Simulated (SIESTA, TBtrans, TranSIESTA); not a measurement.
# Transport through two Ca(111) faces with their outer planes 2.6 Å apart, first of a series, part 2 of 3

Aim: the trend of the conductance over a series that starts from two Ca(111) faces with their outer planes 2.6 Å apart. The current runs along the third cell vector; the first and last atoms are layers of the leads.

SIESTA 5.4.2, TranSIESTA 5.4.2 and TBtrans 5.4.2; PBEsol, numerical atomic orbitals (DZP), PseudoDojo norm-conserving files converted to PSML; Green functions with half-infinite leads (the session's first sound run).

So far. Step 2 (One principal layer of the lead): SIESTA lists orbital radii in bohr. The longest on the lead's atoms, 8.38 bohr, is 4.43 Å, so two such orbitals overlap up to 8.87 Å; the nearest atoms of layers two apart are 12.95 Å apart. The projectors of the pseudopotentials let the Hamiltonian reach a little farther than the overlap. Step 3 (The junction at zero bias, case gap 2.6 Å): The open region is not held to a fixed charge; it ends 5.8e-4 electron over neutrality, which is small.

## Step 4: Transmission at zero bias, case gap 2.6 Å

This step: PBEsol, numerical atomic orbitals (DZP), PseudoDojo norm-conserving files converted to PSML; open system by non-equilibrium Green functions (TBtrans 5.4.2).

T(E) comes from the Green function of the saved Hamiltonian with both leads attached, energy by energy.

The input, TBT.fdf:

```
TS.Voltage 0 eV
%block TBT.k
  14 0 0 0.0
  0 14 0 0.0
  0 0 1 0.0
%endblock TBT.k
%block TBT.Contour.line
  from -1.02 eV to 1.02 eV
  delta 0.04 eV
  method mid-rule
%endblock TBT.Contour.line
TBT.T.Bulk true
TBT.DOS.Gf true
TBT.T.Eig 0
TBT.Elecs.Eta 0.0001 eV
%include DEV.fdf
```

The run is started by

```sh
$ OMP_NUM_THREADS=1 mpirun -n 4 tbtrans TBT.fdf > s0.tbt0.out
```

Output:

```text
[set-up: chosen lines alone; mixer, timer, moment and ruler lines and repeats of a warning are left out throughout]
                           *  WELCOME TO TBtrans  *
reinit: Reading from file TBT.fdf
reinit: System Label: DEV
tbt: Number of transport k-points = 100
tbt: Electronic temperature (reference)             =  300.0000 K
tbt: No applied bias
tbt:           >> Electrodes <<
tbt: >> Left
tbt:   Chemical shift                               =    0.000000 eV
tbt:   Electronic temperature                       =  300.000000 K
tbt:   Electrode self-energy imaginary Eta          =  0.1000E-03 eV
tbt: >> Right
tbt:   Chemical shift                               =    0.000000 eV
tbt:   Electronic temperature                       =  300.000000 K
tbt:   Electrode self-energy imaginary Eta          =  0.1000E-03 eV
ts:              >> TBtrans contour <<
 Left principal cell is perfect!
 Right principal cell is perfect!
Region (6): [A]-device
  [ 4 -- 9 ]
  [ 1 -- 3 ]
  [ 4 -- 5 ]
  [ 10 -- 12 ]
  [ 8 -- 9 ]
Region (4): [TRI] device region
tbt: [memory] sum of electrode and sparse: 860.242 kB
tbt: Estimated file size of DEV.TBT.nc: 2.166 MB
[...]
Currents (ensure entire Fermi function window):
Left -> Right, V [V] / I [A]:  0.00000     V /  0.00000     A
Left -> Right, V [V] / P [W]:  0.00000     V /  0.00000     W
```

Wall time 5.1 s (4 MPI ranks of Arm Neoverse V2, shared host); peak memory 0.17 GiB.

This step gave:

```
transmission at the Fermi level : 1.093
open channels of the lead       : 1.198
conductance                     : 1.101 G₀
conductance per area            : 6.47e14 S/m²
```

One spin. The transmission by energy, zero at the Fermi level:

energy (eV), transmission and a bar from the least value:
```
   -1.000       0.93 
   -0.960       0.93 
   -0.880       0.95 ##
   -0.840       0.96 ###
   -0.800       0.98 #####
   -0.720       0.97 ###
   -0.680       1.02 ########
   -0.640       1.02 ########
   -0.560       0.99 #####
   -0.520       1.00 ######
   -0.440       1.04 ##########
   -0.400       1.05 ###########
   -0.360       1.06 ###########
   -0.280       1.08 #############
   -0.240       1.04 ##########
   -0.200       1.05 ##########
   -0.120       1.08 #############
   -0.080       1.04 #########
   -0.040       1.09 ##############
    0.000       1.09 ##############
    0.040       1.14 ##################
    0.080       1.10 ###############
    0.120       1.11 ###############
    0.200       1.05 ##########
    0.240       1.03 #########
    0.280       1.04 ##########
    0.360       1.00 ######
    0.400       0.99 #####
    0.440       1.05 ###########
    0.520       0.98 ####
    0.560       1.06 ###########
    0.640       1.10 ###############
    0.680       1.15 ###################
    0.720       1.19 ######################
    0.800       1.22 ########################
    0.840       1.26 ############################
    0.880       1.25 ###########################
    0.920       1.29 ##############################
    0.960       1.25 ###########################
    1.000       1.22 ########################
```

At the mean Fermi level; k in fractions of b1, b2. Transmission by k, the first 40 of 100 rows:

```tsv
k1	k2	weight	t
-0.4286	-1.24e-17	0.0102	1.815
-0.3571	9.60e-18	0.0102	0.9996
-0.2857	-7.14e-18	0.0102	2.70e-7
-0.2143	-6.22e-18	0.0102	0.9938
-0.1429	-3.57e-18	0.0102	0.9999
-0.07143	-1.79e-18	0.0102	0.9996
0	0	0.005102	0.9994
0.5	2.05e-17	0.005102	1.902
-0.4286	0.07143	0.0102	1.881
-0.3571	0.07143	0.0102	0.9856
-0.2857	0.07143	0.0102	0.9924
-0.2143	0.07143	0.0102	1.60e-5
-0.1429	0.07143	0.0102	0.9983
-0.07143	0.07143	0.0102	0.9999
0	0.07143	0.0102	0.9996
0.07143	0.07143	0.0102	0.9996
0.1429	0.07143	0.0102	0.9999
0.2143	0.07143	0.0102	0.9983
0.2857	0.07143	0.0102	1.60e-5
0.3571	0.07143	0.0102	0.9924
0.4286	0.07143	0.0102	0.9861
0.5	0.07143	0.0102	1.881
-0.4286	0.1429	0.0102	1.874
-0.3571	0.1429	0.0102	1.684
-0.2857	0.1429	0.0102	0.9994
-0.2143	0.1429	0.0102	0.9609
-0.1429	0.1429	0.0102	0.9423
-0.07143	0.1429	0.0102	0.9983
0	0.1429	0.0102	0.9999
0.07143	0.1429	0.0102	0.9999
0.1429	0.1429	0.0102	0.9999
0.2143	0.1429	0.0102	0.9983
0.2857	0.1429	0.0102	0.9423
0.3571	0.1429	0.0102	0.9609
0.4286	0.1429	0.0102	0.9994
0.5	0.1429	0.0102	1.684
-0.4286	0.2143	0.0102	1.802
-0.3571	0.2143	0.0102	1.802
-0.2857	0.2143	0.0102	0.99
-0.2143	0.2143	0.0102	0.9996
```

Mulliken DOS an atom, one spin over height of the atomic layer and energy from the Fermi level.

Values in states/eV, 22 rows by 6 columns, each cell a mean:
```
0.43 0.37 0.33 0.33 0.37 0.43
0.46 0.39 0.30 0.30 0.39 0.46
0.77 0.71 0.58 0.58 0.71 0.77
0.46 0.36 0.27 0.27 0.36 0.46
0.38 0.29 0.23 0.23 0.29 0.38
0.41 0.36 0.27 0.27 0.36 0.41
0.38 0.33 0.29 0.29 0.33 0.38
0.31 0.29 0.35 0.35 0.29 0.31
0.33 0.30 0.27 0.27 0.30 0.33
0.34 0.32 0.29 0.29 0.32 0.34
0.36 0.34 0.36 0.36 0.34 0.36
0.37 0.41 0.47 0.47 0.41 0.37
0.35 0.32 0.27 0.27 0.32 0.35
0.33 0.29 0.23 0.23 0.29 0.33
0.34 0.31 0.25 0.25 0.31 0.34
0.33 0.32 0.36 0.36 0.32 0.33
0.32 0.30 0.26 0.26 0.30 0.32
0.29 0.29 0.28 0.28 0.29 0.29
0.29 0.30 0.33 0.33 0.30 0.29
0.28 0.27 0.20 0.20 0.27 0.28
0.26 0.26 0.18 0.18 0.26 0.26
0.28 0.26 0.18 0.18 0.26 0.28
```
Columns: height of the atomic layer (Å) from 11.2 to 26.5 (not evenly spaced); rows upwards: energy from the Fermi level (eV) from -1 to 1.

One spin. Table of open channels of the lead by energy, zero at the Fermi level:

```tsv
energy (eV)	open channels of the lead
-1.000	0.994
-0.920	0.984
-0.880	1.01
-0.800	1.08
-0.720	1.05
-0.640	1.08
-0.600	1.14
-0.520	1.08
-0.440	1.11
-0.360	1.14
-0.320	1.20
-0.240	1.11
-0.160	1.17
-0.120	1.17
-0.040	1.20
0.000	1.20
0.040	1.26
0.120	1.20
0.160	1.20
0.240	1.12
0.320	1.06
0.360	1.06
0.440	1.15
0.520	1.10
0.600	1.11
0.640	1.17
0.720	1.35
0.800	1.29
0.880	1.36
0.920	1.41
1.000	1.29
```

One spin; device region. The density of states, device by energy, zero at the Fermi level; read off at these points:

```tsv
energy (eV)	density of states, device (states/eV)
-1.000	1.42
-0.920	1.38
-0.880	1.39
-0.800	1.51
-0.720	1.88
-0.640	1.90
-0.600	1.68
-0.520	1.64
-0.440	2.28
-0.360	1.73
-0.320	1.85
-0.240	1.66
-0.160	1.79
-0.120	1.90
-0.040	2.59
0.000	2.26
0.040	2.17
0.120	1.87
0.160	1.92
0.240	1.79
0.320	1.85
0.360	2.00
0.440	2.07
0.520	2.35
0.600	1.73
0.640	1.83
0.720	2.27
0.760	6.99
0.800	2.04
0.880	2.17
0.920	2.44
1.000	2.18
```

The conductance is 1.10 G0. By hand: With G0 = 2e²/h = 77.48 µS, G = 1.10 × 77.48 µS = 85.3 µS, a resistance of 11.7 kΩ a cell. Per area that is a resistance of 0.00155 Ω µm², or 0.136 fΩ m² once the contact resistance of the lead's 1.207 channels (thermal mean) is taken off.

## Step 5: The junction at zero bias, case gap 3.1 Å

This step: PBEsol, numerical atomic orbitals (DZP), PseudoDojo norm-conserving files converted to PSML; open system by non-equilibrium Green functions (TranSIESTA 5.4.2).

Changed here: gap 3.1 Å.

The input, DEV.fdf:

```
SystemLabel DEV
NumberOfAtoms 12
NumberOfSpecies 1
%block ChemicalSpeciesLabel
  1 20 Ca
%endblock ChemicalSpeciesLabel
LatticeConstant 1.0 Ang
%block LatticeVectors
  3.903229 0.000000 0.000000
  1.951615 3.380296 0.000000
  0.000000 0.000000 38.156708
%endblock LatticeVectors
AtomicCoordinatesFormat Ang
%block AtomicCoordinatesAndAtomicSpecies
  0.000000 0.000000 1.593487 1
  1.951615 1.126765 4.780460 1
  3.903229 2.253531 7.967434 1
  0.000000 0.000000 11.154407 1
  1.951615 1.126765 14.341381 1
  3.903229 2.253531 17.528354 1
  0.000000 0.000000 20.628354 1
  1.951615 1.126765 23.815328 1
  3.903229 2.253531 27.002301 1
  0.000000 0.000000 30.189275 1
  1.951615 1.126765 33.376248 1
  3.903229 2.253531 36.563222 1
%endblock AtomicCoordinatesAndAtomicSpecies
XC.Functional GGA
XC.Authors PBEsol
PAO.BasisSize DZP
PAO.EnergyShift 0.01 Ry
PAO.SplitNorm 0.15
Mesh.Cutoff 300 Ry
ElectronicTemperature 300 K
Spin non-polarized
MaxSCFIterations 200
SCF.MustConverge true
SCF.DM.Tolerance 0.002
SCF.H.Tolerance 0.03 eV
TS.SCF.DM.Tolerance 0.0001
TS.SCF.H.Tolerance 2.205e-04 Ry
SCF.Mixer.Method Pulay
SCF.Mixer.Weight 0.05
SCF.Mixer.History 10
WriteMullikenPop 1
%block kgrid.MonkhorstPack
  8 0 0 0.0
  0 8 0 0.0
  0 0 2 0.0
%endblock kgrid.MonkhorstPack
%block TS.Elecs
  Left
  Right
%endblock TS.Elecs
%block TS.Elec.Left
  HS ELEC.TSHS
  DM-init bulk
  chemical-potential Left
  semi-inf-direction -A3
  electrode-position 1
  bulk true
  Eta 0.0001 eV
  Out-of-core true
  tbt.Out-of-core false
%endblock TS.Elec.Left
%block TS.Elec.Right
  HS ELEC.TSHS
  DM-init bulk
  chemical-potential Right
  semi-inf-direction +A3
  electrode-position end -1
  bulk true
  Eta 0.0001 eV
  Out-of-core true
  tbt.Out-of-core false
%endblock TS.Elec.Right
%block TS.ChemPots
  Left
  Right
%endblock TS.ChemPots
%block TS.ChemPot.Left
  mu V/2
  contour.eq
    begin
      C-Left
      T-Left
    end
%endblock TS.ChemPot.Left
%block TS.Contour.C-Left
  part circle
  from -70.0 eV + V/2 to -10 kT + V/2
  points 40
  method g-legendre
%endblock TS.Contour.C-Left
%block TS.Contour.T-Left
  part tail
  from prev to inf
  points 10
  method g-fermi
%endblock TS.Contour.T-Left
%block TS.ChemPot.Right
  mu -V/2
  contour.eq
    begin
      C-Right
      T-Right
    end
%endblock TS.ChemPot.Right
%block TS.Contour.C-Right
  part circle
  from -70.0 eV - V/2 to -10 kT - V/2
  points 40
  method g-legendre
%endblock TS.Contour.C-Right
%block TS.Contour.T-Right
  part tail
  from prev to inf
  points 10
  method g-fermi
%endblock TS.Contour.T-Right
TS.Elecs.Neglect.Principal true
TS.Contours.Eq.Pole 2.5 eV
%block TS.Contours.nEq
  neq
%endblock TS.Contours.nEq
%block TS.Contour.nEq.neq
  part line
  from -|V|/2 - 5 kT to |V|/2 + 5 kT
  delta 0.02 eV
  method mid-rule
%endblock TS.Contour.nEq.neq
Diag.ParallelOverK true
SaveElectrostaticPotential true
DM.UseSaveDM true
SolutionMethod transiesta
TS.Voltage 0 eV
TS.SCF.dQ.Converge false
TS.Contours.nEq.Eta 0.005 eV
```

The run is started by

```sh
$ OMP_NUM_THREADS=1 mpirun -n 4 siesta DEV.fdf > s1.scf0.out
```

Output:

```text
[...]
initatomlists: Number of atoms, orbitals, and projectors:     12   108   216
siesta: k-grid: Number of k-points = 77
ts: Voltage                                         =    0.0000 Volts
Attempting to read DM, EDM from TSDE file... Failed...
Attempting to read DM from file... Failed...
InitMesh: MESH = 36 x 36 x 400 = 518400
[...]
iscf     Eharris(eV)        E_KS(eV)     FreeEng(eV)     dDmax    Ef(eV) dHmax(eV)
[...]
ts-scf:   10   -15243.288161   -15243.173340   -15243.173340  0.002596 -3.529807  0.072510
mix: Pulay -- inversion failed, > SVD [rank/size] 6 / 9
[...]
ts-scf:   12   -15243.224748   -15243.222808   -15243.222808  0.000056 -3.529807  0.006098
ts-q:    59.776    29.776     0.225    29.776     0.225  0.182E-02
ts-scf:   13   -15243.218122   -15243.220539   -15243.220539  0.000064 -3.529807  0.000190
[...]
SCF Convergence by DM+H criterion
max |DM_out - DM_in|         :     0.0000639828
max |H_out - H_in|      (eV) :     0.0001904372
     Q(TS) - Q(dev)          :     0.0018166280
SCF cycle converged after 13 iterations
Total charge                  [Q]  :    120.00182
Excess charge                [dQ]  :  1.81663E-03
siesta:         Total =  -12602.424458
siesta:         Fermi =      -3.529807
Job completed
```

It took 16 s on 4 MPI ranks; peak memory 0.8 GiB.

The open region is not held to a fixed charge; it ends 0.0018 electron over neutrality, which is small.

## Step 6: T(E) at 0 V, case gap 3.1 Å

This step: PBEsol, numerical atomic orbitals (DZP), PseudoDojo norm-conserving files converted to PSML; open system by non-equilibrium Green functions (TBtrans 5.4.2).

TBT.fdf is that of step 4.

The run is started by

```sh
$ OMP_NUM_THREADS=1 mpirun -n 4 tbtrans TBT.fdf > s1.tbt0.out
```

Output:

```text
[set-up: chosen lines alone; mixer, timer, moment and ruler lines and repeats of a warning are left out throughout]
                           *  WELCOME TO TBtrans  *
reinit: Reading from file TBT.fdf
reinit: System Label: DEV
tbt: Number of transport k-points = 100
tbt: Electronic temperature (reference)             =  300.0000 K
tbt: No applied bias
tbt:           >> Electrodes <<
tbt: >> Left
tbt:   Chemical shift                               =    0.000000 eV
tbt:   Electronic temperature                       =  300.000000 K
[...]
tbt:   Chemical shift                               =    0.000000 eV
tbt:   Electronic temperature                       =  300.000000 K
tbt:   Electrode self-energy imaginary Eta          =  0.1000E-03 eV
ts:              >> TBtrans contour <<
 Left principal cell is perfect!
 Right principal cell is perfect!
Region (6): [A]-device
  [ 4 -- 9 ]
  [ 1 -- 3 ]
  [ 4 -- 5 ]
  [ 10 -- 12 ]
  [ 8 -- 9 ]
Region (4): [TRI] device region
tbt: [memory] sum of electrode and sparse: 847.352 kB
tbt: Estimated file size of DEV.TBT.nc: 2.166 MB
[...]
Currents (ensure entire Fermi function window):
Left -> Right, V [V] / I [A]:  0.00000     V /  0.00000     A
Left -> Right, V [V] / P [W]:  0.00000     V /  0.00000     W
```

Wall time 5 s (4 MPI ranks); peak memory 0.17 GiB.

One spin. The transmission by energy, zero at the Fermi level:

```tsv
energy (eV)	transmission
-1.000	0.992
-0.920	0.982
-0.880	1.01
-0.800	1.07
-0.720	1.04
-0.640	1.07
-0.600	1.10
-0.520	1.07
-0.440	1.10
-0.360	1.13
-0.320	1.16
-0.280	1.16
-0.240	1.10
-0.160	1.16
-0.120	1.16
-0.040	1.19
0.000	1.20
0.040	1.26
0.120	1.20
0.160	1.19
0.240	1.12
0.320	1.06
0.360	1.06
0.440	1.14
0.520	1.04
0.600	1.10
0.640	1.16
0.720	1.34
0.800	1.29
0.880	1.34
0.920	1.39
1.000	1.29
```

The conductance is 1.20 G0, 9.4 % over that of the case gap 2.6 Å. Per area that is a resistance of 0.00141 Ω µm².

## Step 7: Self-consistent junction, 0 V, case gap 3.6 Å

This step: PBEsol, numerical atomic orbitals (DZP), PseudoDojo norm-conserving files converted to PSML; open system by non-equilibrium Green functions (TranSIESTA 5.4.2).

Changed here: gap 3.6 Å.

Edit DEV.fdf of step 5 so:

```diff
@@ -10,3 +10,3 @@
   1.951615 3.380296 0.000000
-  0.000000 0.000000 38.156708
+  0.000000 0.000000 38.656708
 %endblock LatticeVectors
@@ -20,8 +20,8 @@
   3.903229 2.253531 17.528354 1
-  0.000000 0.000000 20.628354 1
-  1.951615 1.126765 23.815328 1
-  3.903229 2.253531 27.002301 1
-  0.000000 0.000000 30.189275 1
-  1.951615 1.126765 33.376248 1
-  3.903229 2.253531 36.563222 1
+  0.000000 0.000000 21.128354 1
+  1.951615 1.126765 24.315328 1
+  3.903229 2.253531 27.502301 1
+  0.000000 0.000000 30.689275 1
+  1.951615 1.126765 33.876248 1
+  3.903229 2.253531 37.063222 1
 %endblock AtomicCoordinatesAndAtomicSpecies
```

The run is started by

```sh
$ OMP_NUM_THREADS=1 mpirun -n 4 siesta DEV.fdf > s2.scf0.out
```

Output:

```text
[...]
initatomlists: Number of atoms, orbitals, and projectors:     12   108   216
siesta: k-grid: Number of k-points = 77
ts: Voltage                                         =    0.0000 Volts
Attempting to read DM, EDM from TSDE file... Failed...
Attempting to read DM from file... Failed...
InitMesh: MESH = 36 x 36 x 432 = 559872
[...]
iscf     Eharris(eV)        E_KS(eV)     FreeEng(eV)     dDmax    Ef(eV) dHmax(eV)
[...]
ts-scf:   11   -15243.303669   -15243.287919   -15243.287919  0.000503 -3.512528  0.005575
[...]
ts-scf:   13   -15243.282526   -15243.290246   -15243.290246  0.000246 -3.512528  0.000138
ts-q:    59.780    29.776     0.224    29.776     0.224  0.350E-02
ts-scf:   14   -15243.291557   -15243.290882   -15243.290882  0.000017 -3.512528  0.001630
[...]
SCF Convergence by DM+H criterion
max |DM_out - DM_in|         :     0.0000169406
max |H_out - H_in|      (eV) :     0.0016302158
     Q(TS) - Q(dev)          :     0.0035021005
SCF cycle converged after 14 iterations
Total charge                  [Q]  :    120.00350
Excess charge                [dQ]  :  3.50210E-03
siesta:         Total =  -12602.494801
siesta:         Fermi =      -3.512528
Job completed
```

It took 16 s on 4 MPI ranks; peak memory 0.82 GiB.

The open region is not held to a fixed charge; it ends 0.0035 electron over neutrality, which is small.

## Step 8: Transmission at zero bias, case gap 3.6 Å

This step: PBEsol, numerical atomic orbitals (DZP), PseudoDojo norm-conserving files converted to PSML; open system by non-equilibrium Green functions (TBtrans 5.4.2).

TBT.fdf is that of step 6.

The run is started by

```sh
$ OMP_NUM_THREADS=1 mpirun -n 4 tbtrans TBT.fdf > s2.tbt0.out
```

Output:

```text
[set-up: chosen lines alone; mixer, timer, moment and ruler lines and repeats of a warning are left out throughout]
                           *  WELCOME TO TBtrans  *
reinit: Reading from file TBT.fdf
reinit: System Label: DEV
tbt: Number of transport k-points = 100
tbt: Electronic temperature (reference)             =  300.0000 K
tbt: No applied bias
tbt:           >> Electrodes <<
tbt: >> Left
tbt:   Chemical shift                               =    0.000000 eV
tbt:   Electronic temperature                       =  300.000000 K
[...]
tbt:   Chemical shift                               =    0.000000 eV
tbt:   Electronic temperature                       =  300.000000 K
tbt:   Electrode self-energy imaginary Eta          =  0.1000E-03 eV
ts:              >> TBtrans contour <<
 Left principal cell is perfect!
 Right principal cell is perfect!
Region (6): [A]-device
  [ 4 -- 9 ]
  [ 1 -- 3 ]
  [ 4 -- 5 ]
  [ 10 -- 12 ]
  [ 8 -- 9 ]
Region (4): [TRI] device region
tbt: [memory] sum of electrode and sparse: 834.695 kB
tbt: Estimated file size of DEV.TBT.nc: 2.166 MB
[...]
Currents (ensure entire Fermi function window):
Left -> Right, V [V] / I [A]:  0.00000     V /  0.00000     A
Left -> Right, V [V] / P [W]:  0.00000     V /  0.00000     W
```

Wall time 5 s (4 MPI ranks); peak memory 0.18 GiB.

One spin. Table of transmission by energy, zero at the Fermi level:

```tsv
energy (eV)	transmission
-1.000	0.917
-0.920	0.913
-0.880	0.948
-0.800	0.977
-0.720	0.966
-0.640	1.01
-0.600	1.02
-0.520	0.988
-0.440	1.03
-0.360	1.05
-0.320	1.04
-0.280	1.07
-0.240	1.03
-0.160	1.06
-0.120	1.07
-0.040	1.11
0.000	1.12
0.040	1.17
0.120	1.13
0.160	1.12
0.240	1.03
0.320	1.00
0.360	1.01
0.440	1.04
0.520	0.953
0.600	1.01
0.640	1.08
0.720	1.22
0.800	1.22
0.880	1.24
0.920	1.29
1.000	1.25
```

The conductance is 1.12 G0, 2.0 % over that of the case gap 2.6 Å. Per area that is a resistance of 0.00152 Ω µm², or 0.106 fΩ m² once the contact resistance of the lead's 1.207 channels (thermal mean) is taken off.

## Step 9: Self-consistent junction, 0 V, case gap 4.1 Å

This step: PBEsol, numerical atomic orbitals (DZP), PseudoDojo norm-conserving files converted to PSML; open system by non-equilibrium Green functions (TranSIESTA 5.4.2).

Changed here: gap 4.1 Å.

Edit DEV.fdf of step 7 so:

```diff
@@ -10,3 +10,3 @@
   1.951615 3.380296 0.000000
-  0.000000 0.000000 38.656708
+  0.000000 0.000000 39.156708
 %endblock LatticeVectors
@@ -20,8 +20,8 @@
   3.903229 2.253531 17.528354 1
-  0.000000 0.000000 21.128354 1
-  1.951615 1.126765 24.315328 1
-  3.903229 2.253531 27.502301 1
-  0.000000 0.000000 30.689275 1
-  1.951615 1.126765 33.876248 1
-  3.903229 2.253531 37.063222 1
+  0.000000 0.000000 21.628354 1
+  1.951615 1.126765 24.815328 1
+  3.903229 2.253531 28.002301 1
+  0.000000 0.000000 31.189275 1
+  1.951615 1.126765 34.376248 1
+  3.903229 2.253531 37.563222 1
 %endblock AtomicCoordinatesAndAtomicSpecies
```

The run is started by

```sh
$ OMP_NUM_THREADS=1 mpirun -n 4 siesta DEV.fdf > s3.scf0.out
```

Output:

```text
[...]
initatomlists: Number of atoms, orbitals, and projectors:     12   108   216
siesta: k-grid: Number of k-points = 77
ts: Voltage                                         =    0.0000 Volts
Attempting to read DM, EDM from TSDE file... Failed...
Attempting to read DM from file... Failed...
InitMesh: MESH = 36 x 36 x 432 = 559872
[...]
iscf     Eharris(eV)        E_KS(eV)     FreeEng(eV)     dDmax    Ef(eV) dHmax(eV)
[...]
ts-scf:   11   -15243.056521   -15243.122830   -15243.122830  0.001541 -3.515806  0.039079
[...]
ts-scf:   13   -15243.152905   -15243.137467   -15243.137467  0.000625 -3.515806  0.000640
ts-q:    59.782    29.776     0.222    29.776     0.222  0.350E-02
ts-scf:   14   -15243.137559   -15243.137514   -15243.137514  0.000007 -3.515806  0.000129
[...]
SCF Convergence by DM+H criterion
max |DM_out - DM_in|         :     0.0000068658
max |H_out - H_in|      (eV) :     0.0001288858
     Q(TS) - Q(dev)          :     0.0034972735
SCF cycle converged after 14 iterations
Total charge                  [Q]  :    120.00350
Excess charge                [dQ]  :  3.49727E-03
siesta:         Total =  -12602.341433
siesta:         Fermi =      -3.515806
Job completed
```

Elapsed: 17 s, on 4 MPI ranks; peak memory 0.81 GiB.

The open region is not held to a fixed charge; it ends 0.0035 electron over neutrality, which is small.

(Continued in part 3 of 3.)

[Logs are printed without paths, hosts, clocks, repeated set-up lines and the standing remarks that a program may print on its own settings, such as how far it seeks lower states.]

[Hosts, paths, dates, database ids (printed as entryN), source tags and the programs' standing remarks are cut or masked in the printed files.]

[The hand estimate by Mott's formula is printed only where it lies within 25 % of the full integral.]
